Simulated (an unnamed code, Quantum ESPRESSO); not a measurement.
# The work function of Pb(111), 5 layers, one monolayer of O on fcc sites, level by level, part 4 of 6

Wanted: work functions and the surface dipole of Pb(111), 5 layers, one monolayer of O on fcc sites at several levels, with their cost.

Quantum ESPRESSO 7.5; plane-wave DFT, PBE, GBRV ultrasoft pseudopotentials; geometry and cross-check by the unnamed code with PAW datasets.

So far. Step 8 (SCF with pw.x: open boundaries by the effective …): The upper level is 6.344 eV against 6.337 eV from the periodic run.

### 9. SCF with pw.x: LDA, GBRV ultrasoft

The geometry stays; functional or pseudopotentials change.

Level of this step: plane-wave DFT, LDA, GBRV ultrasoft pseudopotentials (Quantum ESPRESSO 7.5).

The input, gbrv-lda.in:

```
&control
  prefix = 'gbrv-lda'
  outdir = './out'
  pseudo_dir = './pseudo'
  calculation = 'scf'
  tprnfor = .true.
/
&system
  ibrav = 0
  nat = 6
  ntyp = 2
  ecutwfc = 40
  ecutrho = 200
  occupations = 'smearing'
  smearing = 'mv'
  degauss = 0.02
  assume_isolated = 'esm'
  esm_bc = 'bc1'
/
&electrons
  conv_thr = 1e-07
  mixing_beta = 0.4
  electron_maxstep = 120
  mixing_mode = 'local-TF'
/
ATOMIC_SPECIES
  Pb  207.2000  pb_lda_v1.uspp.F.UPF
  O   15.9990  o_lda_v1.2.uspp.F.UPF
CELL_PARAMETERS angstrom
  3.50017856689006 0.00000000002887 0.00000000000000
  1.75008928342003 3.03124355672304 0.00000000000000
  0.00000000000000 0.00000000000000 30.43153533000000
ATOMIC_POSITIONS crystal
  Pb  0.666666666667 0.666666666667 -0.218652280787
  Pb  0.000000000000 0.000000000000 -0.124740363387
  Pb  0.333333333333 0.333333333333 -0.030828445987
  Pb  0.666666666667 0.666666666667 0.063170295669
  Pb  -0.000000000000 0.000000000000 0.185677271993
  O   0.333333333333 0.333333333333 0.218652280787
K_POINTS automatic
  12 12 1 0 0 0
```

The run is started by

```console
> OMP_NUM_THREADS=1 mpirun -n 4 pw.x -nk 4 -in gbrv-lda.in > gbrv-lda.out
```

Output:

```text
[banner, memory and clock lines left out]
Program PWSCF v.7.5 starts
[citation notice left out]

[...]
Message from routine setup:
[...]
bravais-lattice index     =            0
     lattice parameter (alat)  =       6.6144  a.u.
     unit-cell volume          =    2178.8709 (a.u.)^3
     number of atoms/cell      =            6
     number of atomic types    =            2
     number of electrons       =        76.00
     number of Kohn-Sham states=           46
     kinetic-energy cutoff     =      40.0000  Ry
     charge density cutoff     =     200.0000  Ry
     scf convergence threshold =      1.0E-07
     mixing beta               =       0.4000
     number of iterations used =            8  local-TF  mixing
     Exchange-correlation= SLA  PZ   NOGX NOGC
                           (   1   1   0   0   0   0   0)

     Effective Screening Medium Method
     Boundary Conditions: Vacuum-Slab-Vacuum
     total charge in unit cell        =   0.0000
     grid points for fit at edges     =        4

[...]
PseudoPot. # 1 for Pb read from file:
     ./pseudo/pb_lda_v1.uspp.F.UPF
     Pseudo is Ultrasoft + core correction, Zval = 14.0
     Generated by new atomic code, or converted to UPF format
     Using radial grid of  899 points,  6 beta functions with:
                l(1) =   0
                l(2) =   0
                l(3) =   1
                l(4) =   1
                l(5) =   2
                l(6) =   2
     Q(r) pseudized with  6 coefficients,  rinner =    1.000   1.000   1.000
                                                       1.000   1.000

     PseudoPot. # 2 for O  read from file:
     ./pseudo/o_lda_v1.2.uspp.F.UPF
     Pseudo is Ultrasoft + core correction, Zval =  6.0
     Generated by new atomic code, or converted to UPF format
     Using radial grid of  737 points,  5 beta functions with:
                l(1) =   0
                l(2) =   0
                l(3) =   1
                l(4) =   1
                l(5) =   2
     Q(r) pseudized with  8 coefficients,  rinner =    0.900   0.900   0.900
                                                       0.900   0.900

     atomic species   valence    mass     pseudopotential
     Pb               14.00   207.20000     Pb( 1.00)
     O                 6.00    15.99900     O ( 1.00)

      6 Sym. Ops. (no inversion) found

[...]
number of k points=    19  Marzari-Vanderbilt smearing, width (Ry)=  0.0200
[...]
Dense  grid:   103969 G-vectors     FFT dimensions: (  30,  30, 270)

     Smooth grid:    74349 G-vectors     FFT dimensions: (  27,  27, 240)

     Check: negative core charge=   -0.000007

     Initial potential from superposition of free atoms

     starting charge      75.9910, renormalised to      76.0000

     negative rho (up, down):  8.513E-02 0.000E+00
     Starting wfcs are   49 randomized atomic wfcs

     Self-consistent Calculation

     iteration #  1     ecut=    40.00 Ry     beta= 0.40
     Davidson diagonalization with overlap
     ethr =  1.00E-02,  avg # of iterations =  1.3

     negative rho (up, down):  8.401E-02 0.000E+00

     total energy              =    -852.21601977 Ry
     estimated scf accuracy    <       1.03276907 Ry

     iteration #  2     ecut=    40.00 Ry     beta= 0.40
[...]
negative rho (up, down):  8.360E-02 0.000E+00

[...]
total energy              =    -852.24054812 Ry
     estimated scf accuracy    <       0.30383951 Ry

     iteration #  3     ecut=    40.00 Ry     beta= 0.40
[...]
c_bands:  1 eigenvalues not converged
[...]
negative rho (up, down):  8.612E-02 0.000E+00

[...]
total energy              =    -852.32363984 Ry
     estimated scf accuracy    <       0.05603084 Ry

     iteration #  4     ecut=    40.00 Ry     beta= 0.40
[...]
c_bands:  2 eigenvalues not converged
     c_bands:  5 eigenvalues not converged
[...]
negative rho (up, down):  8.708E-02 0.000E+00

[...]
total energy              =    -852.35433448 Ry
     estimated scf accuracy    <       0.12841826 Ry

     iteration #  5     ecut=    40.00 Ry     beta= 0.40
[...]
c_bands:  3 eigenvalues not converged
     c_bands:  3 eigenvalues not converged
[...]
negative rho (up, down):  8.739E-02 0.000E+00

[...]
total energy              =    -852.34375405 Ry
     estimated scf accuracy    <       0.07412194 Ry

     iteration #  6     ecut=    40.00 Ry     beta= 0.40
[...]
negative rho (up, down):  8.736E-02 0.000E+00

[...]
total energy              =    -852.35004696 Ry
     estimated scf accuracy    <       0.01379726 Ry

[...]
iteration # 32     ecut=    40.00 Ry     beta= 0.40
[...]
negative rho (up, down):  8.747E-02 0.000E+00

[...]
total energy              =    -852.35260514 Ry
     estimated scf accuracy    <       0.00000043 Ry

     iteration # 33     ecut=    40.00 Ry     beta= 0.40
[...]
negative rho (up, down):  8.745E-02 0.000E+00

[...]
total energy              =    -852.35261721 Ry
     estimated scf accuracy    <       0.00000020 Ry

     iteration # 34     ecut=    40.00 Ry     beta= 0.40
[...]
negative rho (up, down):  8.744E-02 0.000E+00

[...]
total energy              =    -852.35264250 Ry
     estimated scf accuracy    <       0.00000026 Ry

     iteration # 35     ecut=    40.00 Ry     beta= 0.40
[...]
negative rho (up, down):  8.740E-02 0.000E+00

[...]
End of self-consistent calculation

          k = 0.0000 0.0000 0.0000 (  9415 PWs)   bands (ev):

   -23.4254 -22.3630 -22.3533 -22.3442 -22.3304 -22.3215 -22.3215 -22.3155
   -22.3155 -22.2982 -22.2982 -22.2894 -22.2894 -22.1933 -22.1933 -22.1794
   -22.1794 -22.1311 -22.1311 -22.0743 -22.0743 -21.9419 -21.9419 -21.7012
   -21.7012 -21.6357 -16.9405 -16.2615 -15.2412 -14.1448 -13.2549  -8.8283
    -7.7136  -7.7136  -7.1424  -6.7601  -4.8924  -3.2510  -1.7464  -0.8607
     0.1056   0.3148   0.3148   0.8121   0.8124   0.8499

          k =-0.0000 0.0962 0.0000 (  9379 PWs)   bands (ev):

   -23.4356 -22.3576 -22.3498 -22.3440 -22.3292 -22.3172 -22.3118 -22.3087
   -22.3002 -22.2970 -22.2854 -22.2821 -22.2740 -22.2038 -22.1981 -22.1828
   -22.1789 -22.1371 -22.1309 -22.0853 -22.0734 -21.9309 -21.9237 -21.7333
   -21.7032 -21.5547 -16.8224 -16.1455 -15.1318 -14.0491 -13.2256  -8.7101
    -7.9843  -7.7690  -7.0734  -6.5751  -4.7372  -3.1256  -1.6644  -0.9734
    -0.8348  -0.3906  -0.1572   0.0844   0.4286   0.4322

[...]
the Fermi energy is    -5.4110 ev

!    total energy              =    -852.35264714 Ry
     estimated scf accuracy    <       0.00000010 Ry
     smearing contrib. (-TS)   =      -0.00020600 Ry
     internal energy E=F+TS    =    -852.35244114 Ry

     The total energy is F=E-TS. E is the sum of the following terms:
     one-electron contribution =   19034.03815469 Ry
     hartree contribution      =   -9503.79305953 Ry
     xc contribution           =    -322.57161805 Ry
     ewald contribution        =  -10060.02591825 Ry

     convergence has been achieved in  35 iterations

     negative rho (up, down):  8.740E-02 0.000E+00

     Forces acting on atoms (cartesian axes, Ry/au):

     atom    1 type  1   force =     0.00000000    0.00000000    0.01290820
     atom    2 type  1   force =     0.00000000    0.00000000   -0.00905507
     atom    3 type  1   force =     0.00000000    0.00000000    0.00717453
     atom    4 type  1   force =     0.00000000    0.00000000   -0.00695756
     atom    5 type  1   force =     0.00000000    0.00000000    0.01719438
     atom    6 type  2   force =     0.00000000    0.00000000   -0.02216898

     Total force =     0.033699     Total SCF correction =     0.002278

[...]
```

This step gave:

| Property | Result |
| --- | --- |
| free energy | -11596.8485 eV |
| Fermi energy | -5.411 eV |
| vacuum line at the lower end of the cell, over the Fermi level | 4.087 eV |
| vacuum line at the upper end of the cell, over the Fermi level | 6.735 eV |

The potential energy, planar mean oscillates, so the rows of the table below give means over windows of 2.82 Å about each position, cut where the curve ends. Its maxima inside the range that stand out by 2 % of the span (Å: eV): -5.2: 1.59, -2.4: 1.52, 0.5: 1.59, 3.8: 3.30. Its minima: -6.7: -15.8, -3.8: -15.9, -0.9: -15.9, 1.9: -15.8, 5.6: -15.6.

Electrostatic potential energy of an electron; zero at the Fermi level. Table of potential energy, planar mean by z; means over each step:

```csv
z (Å),"potential energy, planar mean (eV)"
-13.81,4.09
-10.99,4.08
-8.17,-0.472
-5.35,-6.08
-2.53,-6.14
0.29,-6.09
3.11,-3.07
5.93,-7.36
8.75,6.53
11.57,6.73
14.39,6.73
```

The upper face goes from 6.344 eV (PBE, GBRV) to 6.735 eV, a change of +0.390 eV.

### 10. Self-consistent run: RPBE, GBRV ultrasoft

Level of this step: plane-wave DFT, RPBE, GBRV ultrasoft pseudopotentials made under PBE (Quantum ESPRESSO 7.5). input_dft overrides the functional of the files.

gbrv-rpbe.in is the input of step 9 with these lines changed:

```diff
@@ -1,3 +1,3 @@
 &control
-  prefix = 'gbrv-lda'
+  prefix = 'gbrv-rpbe'
   outdir = './out'
@@ -13,2 +13,3 @@
   ecutrho = 200
+  input_dft = 'rpbe'
   occupations = 'smearing'
@@ -26,4 +27,4 @@
 ATOMIC_SPECIES
-  Pb  207.2000  pb_lda_v1.uspp.F.UPF
-  O   15.9990  o_lda_v1.2.uspp.F.UPF
+  Pb  207.2000  pb_pbe_v1.uspp.F.UPF
+  O   15.9990  o_pbe_v1.2.uspp.F.UPF
 CELL_PARAMETERS angstrom
```

The run is started by

```console
> OMP_NUM_THREADS=1 mpirun -n 4 pw.x -nk 4 -in gbrv-rpbe.in > gbrv-rpbe.out
```

Output:

```text
[banner, memory and clock lines left out]
Program PWSCF v.7.5 starts
[citation notice left out]

[...]
Message from routine setup:
[...]
bravais-lattice index     =            0
     lattice parameter (alat)  =       6.6144  a.u.
     unit-cell volume          =    2178.8709 (a.u.)^3
     number of atoms/cell      =            6
     number of atomic types    =            2
     number of electrons       =        76.00
     number of Kohn-Sham states=           46
     kinetic-energy cutoff     =      40.0000  Ry
     charge density cutoff     =     200.0000  Ry
     scf convergence threshold =      1.0E-07
     mixing beta               =       0.4000
     number of iterations used =            8  local-TF  mixing
     Exchange-correlation= RPBE
                           (   1   4  44   4   0   0   0)

     Effective Screening Medium Method
     Boundary Conditions: Vacuum-Slab-Vacuum
     total charge in unit cell        =   0.0000
     grid points for fit at edges     =        4

[...]
PseudoPot. # 1 for Pb read from file:
     ./pseudo/pb_pbe_v1.uspp.F.UPF
     Pseudo is Ultrasoft + core correction, Zval = 14.0
     Generated by new atomic code, or converted to UPF format
     Using radial grid of  899 points,  6 beta functions with:
                l(1) =   0
                l(2) =   0
                l(3) =   1
                l(4) =   1
                l(5) =   2
                l(6) =   2
     Q(r) pseudized with  6 coefficients,  rinner =    1.000   1.000   1.000
                                                       1.000   1.000

     PseudoPot. # 2 for O  read from file:
     ./pseudo/o_pbe_v1.2.uspp.F.UPF
     Pseudo is Ultrasoft + core correction, Zval =  6.0
     Generated by new atomic code, or converted to UPF format
     Using radial grid of  737 points,  5 beta functions with:
                l(1) =   0
                l(2) =   0
                l(3) =   1
                l(4) =   1
                l(5) =   2
     Q(r) pseudized with  8 coefficients,  rinner =    0.900   0.900   0.900
                                                       0.900   0.900

     atomic species   valence    mass     pseudopotential
     Pb               14.00   207.20000     Pb( 1.00)
     O                 6.00    15.99900     O ( 1.00)

      6 Sym. Ops. (no inversion) found

[...]
number of k points=    19  Marzari-Vanderbilt smearing, width (Ry)=  0.0200
[...]
Dense  grid:   103969 G-vectors     FFT dimensions: (  30,  30, 270)

     Smooth grid:    74349 G-vectors     FFT dimensions: (  27,  27, 240)

     Check: negative core charge=   -0.000007

     Initial potential from superposition of free atoms

     starting charge      75.9882, renormalised to      76.0000

     negative rho (up, down):  8.452E-02 0.000E+00
     Starting wfcs are   49 randomized atomic wfcs

     Self-consistent Calculation

     iteration #  1     ecut=    40.00 Ry     beta= 0.40
     Davidson diagonalization with overlap
     ethr =  1.00E-02,  avg # of iterations =  1.3

     negative rho (up, down):  8.388E-02 0.000E+00

     total energy              =    -853.31425274 Ry
     estimated scf accuracy    <       1.11776020 Ry

     iteration #  2     ecut=    40.00 Ry     beta= 0.40
[...]
negative rho (up, down):  8.358E-02 0.000E+00

[...]
total energy              =    -853.29572458 Ry
     estimated scf accuracy    <       0.38311889 Ry

     iteration #  3     ecut=    40.00 Ry     beta= 0.40
[...]
negative rho (up, down):  8.585E-02 0.000E+00

[...]
total energy              =    -853.38758891 Ry
     estimated scf accuracy    <       0.11586887 Ry

     iteration #  4     ecut=    40.00 Ry     beta= 0.40
[...]
c_bands:  3 eigenvalues not converged
     c_bands:  3 eigenvalues not converged
[...]
negative rho (up, down):  8.600E-02 0.000E+00

[...]
total energy              =    -853.49075975 Ry
     estimated scf accuracy    <       0.32754654 Ry

     iteration #  5     ecut=    40.00 Ry     beta= 0.40
[...]
c_bands:  2 eigenvalues not converged
[...]
negative rho (up, down):  8.626E-02 0.000E+00

[...]
total energy              =    -853.43871176 Ry
     estimated scf accuracy    <       0.27050282 Ry

     iteration #  6     ecut=    40.00 Ry     beta= 0.40
[...]
c_bands:  1 eigenvalues not converged
[...]
negative rho (up, down):  8.630E-02 0.000E+00

[...]
total energy              =    -853.45400156 Ry
     estimated scf accuracy    <       0.06009970 Ry

[...]
iteration # 28     ecut=    40.00 Ry     beta= 0.40
[...]
negative rho (up, down):  8.794E-02 0.000E+00

[...]
total energy              =    -853.45461424 Ry
     estimated scf accuracy    <       0.00000026 Ry

     iteration # 29     ecut=    40.00 Ry     beta= 0.40
[...]
negative rho (up, down):  8.799E-02 0.000E+00

[...]
total energy              =    -853.45459790 Ry
     estimated scf accuracy    <       0.00000076 Ry

     iteration # 30     ecut=    40.00 Ry     beta= 0.40
[...]
negative rho (up, down):  8.800E-02 0.000E+00

[...]
total energy              =    -853.45459173 Ry
     estimated scf accuracy    <       0.00000010 Ry

     iteration # 31     ecut=    40.00 Ry     beta= 0.40
[...]
negative rho (up, down):  8.803E-02 0.000E+00

[...]
End of self-consistent calculation

          k = 0.0000 0.0000 0.0000 (  9415 PWs)   bands (ev):

   -23.2124 -22.0741 -22.0568 -22.0483 -22.0356 -22.0294 -22.0294 -22.0244
   -22.0244 -22.0087 -22.0087 -21.9921 -21.9921 -21.9076 -21.9076 -21.8912
   -21.8912 -21.8453 -21.8453 -21.7879 -21.7879 -21.6708 -21.6708 -21.4496
   -21.4496 -21.3959 -16.4155 -15.7365 -14.7109 -13.6018 -12.7705  -8.3630
    -7.2535  -7.2535  -6.6696  -6.2569  -4.3456  -2.7366  -1.6547  -0.6594
     0.3029   0.7359   0.8845   0.8845   1.3801   1.3806

          k =-0.0000 0.0962 0.0000 (  9379 PWs)   bands (ev):

   -23.2234 -22.0689 -22.0544 -22.0476 -22.0360 -22.0256 -22.0190 -22.0168
   -22.0096 -22.0059 -21.9930 -21.9895 -21.9772 -21.9172 -21.9118 -21.8951
   -21.8911 -21.8510 -21.8450 -21.7986 -21.7870 -21.6614 -21.6531 -21.4824
   -21.4517 -21.3146 -16.2969 -15.6199 -14.6007 -13.5051 -12.7386  -8.2436
    -7.5054  -7.3070  -6.6019  -6.0861  -4.1947  -2.6070  -1.5542  -0.6076
    -0.4342   0.0619   0.3734   0.3974   0.8235   0.9902

[...]
the Fermi energy is    -4.9211 ev

!    total energy              =    -853.45458535 Ry
     estimated scf accuracy    <       0.00000003 Ry
     smearing contrib. (-TS)   =      -0.00020816 Ry
     internal energy E=F+TS    =    -853.45437718 Ry

     The total energy is F=E-TS. E is the sum of the following terms:
     one-electron contribution =   19034.47638433 Ry
     hartree contribution      =   -9503.22820548 Ry
     xc contribution           =    -324.67663780 Ry
     ewald contribution        =  -10060.02591825 Ry

     convergence has been achieved in  31 iterations

     negative rho (up, down):  8.803E-02 0.000E+00

     Forces acting on atoms (cartesian axes, Ry/au):

     atom    1 type  1   force =    -0.00000000   -0.00000000   -0.00268171
     atom    2 type  1   force =     0.00000000    0.00000000   -0.00875622
     atom    3 type  1   force =     0.00000000    0.00000000    0.00792709
     atom    4 type  1   force =     0.00000000    0.00000000    0.00087281
     atom    5 type  1   force =     0.00000000    0.00000000   -0.00256364
     atom    6 type  2   force =     0.00000000    0.00000000    0.00554275

     Total force =     0.013593     Total SCF correction =     0.000730

[...]
```

Read from the output:

- free energy: -11611.8412 eV
- Fermi energy: -4.921 eV
- vacuum line at the lower end of the cell, over the Fermi level: 3.639 eV
- vacuum line at the upper end of the cell, over the Fermi level: 6.204 eV

The potential energy, planar mean oscillates, so the rows of the table below give means over windows of 2.82 Å about each position, cut where the curve ends. Its maxima inside the range that stand out by 2 % of the span (Å: eV): -5.2: 1.10, -2.4: 1.01, 0.5: 1.08, 3.8: 2.72. Its minima: -6.7: -16.2, -3.8: -16.3, -0.9: -16.3, 1.9: -16.2, 5.6: -16.1.

Electrostatic potential energy of an electron; zero at the Fermi level. Potential energy, planar mean against z; means over each step:

```csv
z (Å),"potential energy, planar mean (eV)"
-13.81,3.64
-10.99,3.63
-8.17,-0.926
-5.35,-6.54
-2.53,-6.62
0.29,-6.56
3.11,-3.59
5.93,-7.88
8.75,5.99
11.57,6.20
14.39,6.20
```

The upper face goes from 6.344 eV (PBE, GBRV) to 6.204 eV, a change of -0.141 eV.

(Continued in part 5 of 6.)

[Logs are printed without paths, hosts, clocks, repeated set-up lines and the standing remarks that a program may print on its own settings, such as how far it seeks lower states.]

[Hosts, paths, dates, database ids (printed as entryN), source tags and the programs' standing remarks are cut or masked in the printed files.]

[Maps of the electrostatic potential energy from the unnamed code leave out the sawtooth potential of an applied field or a dipole correction, so their vacuum need not be flat; planar profiles and work functions include it.]
